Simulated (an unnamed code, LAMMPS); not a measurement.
# Hybrid functionals on Al2O3 with crystalline order left by the classical run (155 atoms), part 3 of 3

What does exact exchange change in Al2O3 with crystalline order left by the classical run (155 atoms)?

unnamed code; Kohn-Sham DFT, PBE, PAW (set soft_2), plane waves.

The cell: 62 Al and 93 O. The quench rate of 20 K/ps is orders of magnitude faster than experiment. The starting topology of bonds comes from the classical model. Sampling is at Γ alone, for a cell whose shortest periodic width is 12 Å.

So far. Step 7 (Functional PBE0): Forces differ from the reference by 90 meV/Å r.m.s., 22 % of their size; the pressure by -6.3 GPa and the gap by +2.4 eV. It took 14 min and 16 cycles; the reference's time can't be set against it, since the two runs asked for unlike analyses. Step 8 (Functional PBEsol): Forces differ from the reference by 30 meV/Å r.m.s., 7.4 % of their size; the pressure by -3.9 GPa and the gap by -0.079 eV.

**10. What the reference run shows**

The comparisons rest on this run, so its electronic structure is set out here.

Neighbours are counted within 2.38 Å (O-Al).

Length of the force by element and coordination:

```csv
element,coordination,atoms,mean length of the force (eV/Å),spread,least,most
Al,all,62,0.549,0.201,0.122,0.986
Al,4,28,0.517,0.213,0.141,0.936
Al,5,20,0.637,0.173,0.179,0.986
Al,6,14,0.485,0.168,0.122,0.793
O,all,93,0.700,0.344,0.0687,1.54
O,2,2,1.11,0.0965,1.02,1.21
O,3,74,0.716,0.349,0.0687,1.54
O,4,15,0.604,0.288,0.238,1.31
O,5,2,0.437,0.148,0.289,0.584
```

Löwdin charges by element and coordination (they lack the spilled electrons, 0.039 e an atom on average):

```csv
element,coordination,atoms,mean charge (e),spread,least,most
Al,all,62,1.33,0.0412,1.26,1.41
Al,4,28,1.37,0.0187,1.33,1.41
Al,5,20,1.31,0.0173,1.27,1.35
Al,6,14,1.28,0.0123,1.26,1.31
O,all,93,-0.823,0.0198,-0.892,-0.770
O,2,2,-0.863,0.0288,-0.892,-0.834
O,3,74,-0.828,0.0128,-0.852,-0.790
O,4,15,-0.795,0.0094,-0.816,-0.784
O,5,2,-0.778,0.0077,-0.786,-0.770
```

Density of states as counts of states in windows of 1 eV (from the Fermi level), total and the larger projections:

```csv
from (eV),to (eV),total,O p,Al p,Al s
-10,-8,0.0,0.0,0.0,0.0
-8,-7,12.8,9.4,0.8,2.4
-7,-6,58.6,43.6,4.7,8.8
-6,-5,75.7,58.0,10.1,5.0
-5,-4,83.3,68.2,10.6,2.2
-4,-3,99.5,87.3,8.4,1.4
-3,-2,113.3,105.4,4.9,0.6
-2,-1,92.6,88.9,1.9,0.3
-1,0,21.6,20.9,0.3,0.0
0,1,0.6,0.6,0.0,0.0
1,3,0.0,0.0,0.0,0.0
3,4,2.0,0.0,0.1,1.2
4,5,4.3,0.6,1.5,1.1
```

The curve was stored every 0.100 eV, coarse against its broadening of 0.08 eV, so these counts are rough.

With fixed occupations the program's Fermi level is the highest filled level; weight inside the gap is the broadening of levels at its edges.

Between -20 and -10 eV lie 186 more states.

The levels nearest the highest filled one (over half full), pooled over k-points and spins:

```csv
level less the highest filled one (eV),occupation
-0.703,2
-0.678,2
-0.571,2
-0.418,2
-0.0818,2
0,2
3.16,0
4.53,0
4.78,0
5.10,0
5.13,0
5.17,0
```

Electrostatic potential energy in the ac plane at fractional y = 0.442, with atoms of Al and O within 0.2 Å of it. With pseudopotentials it is smooth inside the atoms' cores, unlike the true potential.

Ten even steps from '0' (-34 eV) to '9' (12 eV), each cell a mean:
```
999999999999986565689999999999999
999999999999998767899999999999999
579999985579999743699999889999996
028999940028888400289885115988860
148999962146555632699984003765662
899999998875775689999998667567667
999999999975665689999999998567558
999888999987667889988789998755678
997655689999999998755557999988899
986577578999999998657756899999999
556566577899999866656656447999997
005666751159988400476673002888981
127988850049988400589996225888983
889999876689999866889999889999999
999997555579999875568999999999999
999986577568998756656899999999999
999987566568998756656899999999999
999998766789999865567899999999999
348999842389999975688999888998886
004877710169999810168887312898882
336555554599999831278887202899996
986577568999999877899999878999999
986566578999987555689999999999999
998766789999986676579999999999999
```
Columns run along a (11.8 Å; values clipped at the 3rd and 97th percentile), rows up along c (11.8 Å). Atoms in or near the plane, at fractional coordinates: Al at (0.54, 0.32), Al at (0.39, 0.75), Al at (0.23, 0.34), Al at (0.14, 0.58), Al at (0.88, 0.74), Al at (0.14, 0.09), Al at (0.63, 0.59), O at (0.75, 0.82), O at (0.01, 0.50), O at (0.75, 0.51), O at (0.51, 0.84), O at (0.25, 0.18), O at (0.02, 0.18), O at (0.50, 0.49) and more.

Valence density in the ac plane at fractional y = 0.442, with atoms of Al and O within 0.2 Å of it. It is the smooth field of the valence electrons, not physical close to the nuclei.

Ten steps, logarithmic in the rise over the least value, from '0' (0.0 e/Å³) to '9' (6.5 e/Å³), each cell a mean:
```
001122111111122111222110000000000
321111123321112344321111110000012
764211357753213578642124554211246
985312479985324799853247997422469
975211368975224688642247997522468
542101235543112344321135675311245
111111111221111111111112232211122
001122110012222101122211111122210
011122210001111101122111111111110
332111122111111122211123332111112
775311345542113466531146776311246
997422478974224799742247998521358
986322479974224799742236887421257
543111356653113466431123443211124
111111223322222233221101111011111
000112111122233211112110000011100
111112111222222211112110000001111
332111345431111233322111111101123
875312578752112467642123555321246
997423689963113589963235898532258
876422567742112589863235898531246
443211233321112355532123565311113
111111111001122222221111222100000
001222210001222111122111000000000
```
Columns run along a (11.8 Å), rows up along c (11.8 Å). Atoms in or near the plane, at fractional coordinates: Al at (0.54, 0.32), Al at (0.39, 0.75), Al at (0.23, 0.34), Al at (0.14, 0.58), Al at (0.88, 0.74), Al at (0.14, 0.09), Al at (0.63, 0.59), O at (0.75, 0.82), O at (0.01, 0.50), O at (0.75, 0.51), O at (0.51, 0.84), O at (0.25, 0.18), O at (0.02, 0.18), O at (0.50, 0.49) and more.

Mean Löwdin charges: Al +1.33, O -0.82 e (they miss 0.82 % of the electrons, so they add up to more than the cell's charge). The largest share in the top eV of filled states is O p (98 % of the projected weight), and in the lowest eV of empty states Al s (61 % of the projected weight).

**11. Structure statistics**

Bonds and neighbours are counted at the geometry of the runs.

Density 3.18 g/cm³, 10.65 Å³ an atom.

g(r), total and by pair (bins of 0.2 Å):

```csv
r (Å),total,O-O,O-Al,Al-Al
1.60,0.04,0.00,0.08,0.00
1.80,3.27,0.00,6.81,0.00
2.00,0.99,0.00,2.06,0.00
2.20,0.29,0.00,0.60,0.00
2.40,0.13,0.07,0.19,0.06
2.60,0.69,1.70,0.15,0.00
2.80,1.76,3.91,0.19,1.62
3.00,1.46,2.81,0.09,2.49
3.20,1.19,0.94,0.65,3.35
3.40,1.08,0.30,1.57,1.33
3.60,1.06,0.33,1.73,0.69
3.80,0.59,0.47,0.72,0.46
4.00,0.42,0.51,0.41,0.24
4.20,0.92,0.72,1.16,0.66
4.40,1.36,0.40,2.28,0.78
4.60,1.21,0.62,1.75,0.91
4.80,1.09,1.57,0.77,0.98
5.00,1.26,2.15,0.64,1.09
5.20,1.09,1.62,0.55,1.52
5.40,0.72,0.88,0.47,1.10
5.60,0.64,0.79,0.45,0.87
5.80,0.84,0.84,0.79,0.98
```

Bonds by pair of elements; cutoffs follow the first minimum of g(r), held within bounds set by covalent radii, and pairs that aren't listed don't count as bonded:

```csv
pair A-B,cutoff (Å),bonds,mean length (Å),spread (Å),shortest (Å),B about A,A about B
O-Al,2.38,296,1.89,0.13,1.66,3.18,4.77
```

How many atoms have how many bonded neighbours:

```csv
element,mean,2,3,4,5,6
Al,4.77,0,0,28,20,14
O,3.18,2,74,15,2,0
```

Oxygen atoms by the number of network formers (Si, P, Ge, B, Al, As, Ga) bound to them:

```csv
network formers bound to O,O atoms,per cent
0,0,0
1,0,0
2,2,2.2
3,74,79.6
4,15,16.1
5,2,2.2
```

Network units: each former by its oxygen neighbours and how many of them bridge to another former:

```csv
former,O neighbours,bridging O,atoms
Al,4,4,28
Al,5,5,20
Al,6,6,14
```

Rings of the network by King's shortest-path rule, up to 12 atoms, one path for each pair of neighbours; H, halogens, alkali and alkaline-earth atoms are left out, and the last column divides by all other atoms, bonded or not:

```csv
ring size (atoms),rings,per network atom
4,58,0.374
6,152,0.981
8,144,0.929
10,7,0.045
```

For some of the pairs, g(r) has its first main peak near 2.9 Å (O-O), 1.8 Å (O-Al) and 3.1 Å (Al-Al). With the cutoffs above, 45 % of Al atoms have 4 and 80 % of O atoms have 3 bonded neighbours. 2 % of the oxygens bridge two formers (Al) and 0 % are non-bridging; 80 % join three; 16 % join four; 2 % join five. The commonest Al unit has 4 oxygens, 4 of them shared with other formers (28 of 62 atoms). Rings of 6 atoms are the most common (42 % of those counted); sizes run from 4 to 10.

A closer look about O149, which has 4 bonded neighbours where the commonest count for O is 3: 13 atoms, nearest first, numbered in the order of the input, with positions taken from that point.

```csv
atom,x,y,z,distance (Å),bonds,Löwdin charge (e),Fx,Fy,Fz (eV/Å)
O149,0.00,0.00,0.00,0.00,4,-0.79,-0.47,0.19,0.00
Al56,1.23,1.41,0.21,1.88,5,1.30,0.34,0.38,-0.29
Al14,-0.35,-0.64,1.89,2.03,5,1.31,-0.13,-0.24,-0.95
Al18,0.13,-0.03,-2.05,2.06,5,1.34,0.08,-0.43,0.33
Al52,-1.91,0.79,-0.03,2.07,5,1.33,0.60,0.04,-0.46
O109,-1.56,0.87,1.75,2.50,3,-0.83,0.55,-0.60,0.16
O85,-1.44,0.88,-1.91,2.55,3,-0.82,0.01,-0.33,0.37
O88,1.51,1.11,-1.82,2.61,4,-0.80,0.25,-0.31,0.73
O105,1.00,-1.89,1.56,2.65,3,-0.84,-0.56,0.03,1.43
Al42,1.34,-2.31,-0.04,2.67,4,1.34,-0.09,-0.30,-0.77
O113,1.39,-1.56,-1.70,2.69,3,-0.80,-0.56,0.59,-0.42
O92,0.11,2.79,-0.04,2.79,3,-0.83,-0.16,0.56,0.00
O95,1.61,1.28,2.04,2.90,3,-0.82,-0.22,-0.22,0.42
```

The column of bonds counts only the pairs O-Al within 2.38 Å; other neighbours, such as metal atoms beside each other in a compound, aren't counted, and periodic images can show an atom twice.

**12. What came out**

* free energy per atom: -556.8426 eV/atom
* pressure: -3.159 GPa
* r.m.s. force component: 0.4089 eV/Å
* gap (highest filled to lowest empty level): 3.159 eV
* wall time of the 6 DFT runs: 32 min

What this shows: In order of size, the gap is 3.06 eV (LDA), 3.08 eV (PBEsol), 3.16 eV (PBE), 3.82 eV (r2SCAN), 4.85 eV (HSE06) and 5.60 eV (PBE0). Among the changes of functional, dispersion, potentials or spin set against this reference, functional LDA moves the forces most, by 100 meV/Å r.m.s. (25 %). The gap changes by +1.69 eV with HSE06.

Between filled and empty levels lie 3.16 eV (at Γ alone); a semilocal functional tends to put such gaps too low. In a disordered cell it changes from sample to sample, and tail or defect levels can set it. With the cutoffs above, 45 % of Al atoms have 4 and 80 % of O atoms have 3 bonded neighbours. 2 % of the oxygens bridge two formers (Al) and 0 % are non-bridging; 80 % join three; 16 % join four; 2 % join five.

**Limits.** The geometry was minimised with a classical potential after classical dynamics and isn't relaxed at this level: its force components are 0.41 eV/Å r.m.s. The pressure of -3.2 GPa belongs to a cell and atoms that aren't relaxed at this level.

Against the measurements quoted at the start:

```csv
quantity,measured,this cell,difference,method of the measurement
number of O about Al,4.73,4.77,+0.9 %,27Al MAS NMR
```

The cell differs from the measured neighbour counts by up to 0.9 %. The network comes from the model that made the cell; DFT did not move the atoms, so distances and counts test that model. Our coordination numbers hang on a cutoff, and experiments count neighbours in their own ways.

Wall times in the study that this comes from, which may hold more runs than are used here (Al2O3, 155 atoms), on shared hosts:

| program | run | level | k-mesh | cutoff | hardware | wall time |
| --- | --- | --- | --- | --- | --- | --- |
| unnamed code | SCF and DOS | PBE | 1×1×1 | 420 eV | 4 threads of Arm Neoverse V1 | 54 s |
| unnamed code | SCF and DOS | HSE06 | 1×1×1 | 420 eV | 4 threads of Arm Neoverse V1 | 13 min |
| unnamed code | SCF and DOS | r2SCAN | 1×1×1 | 500 eV | 4 threads of Arm Neoverse V1 | 1.9 min |
| unnamed code | SCF and DOS | LDA | 1×1×1 | 420 eV | 4 threads of Arm Neoverse V1 | 49 s |
| unnamed code | SCF and DOS | PBE0 | 1×1×1 | 420 eV | 4 threads of Arm Neoverse V1 | 14 min |
| unnamed code | SCF and DOS | PBEsol | 1×1×1 | 420 eV | 4 threads of Arm Neoverse V1 | 52 s |

[Logs are printed without paths, hosts, clocks, repeated set-up lines and the standing remarks that a program may print on its own settings, such as how far it seeks lower states.]

[Hosts, paths, dates, database ids (printed as entryN), source tags and the programs' standing remarks are cut or masked in the printed files.]
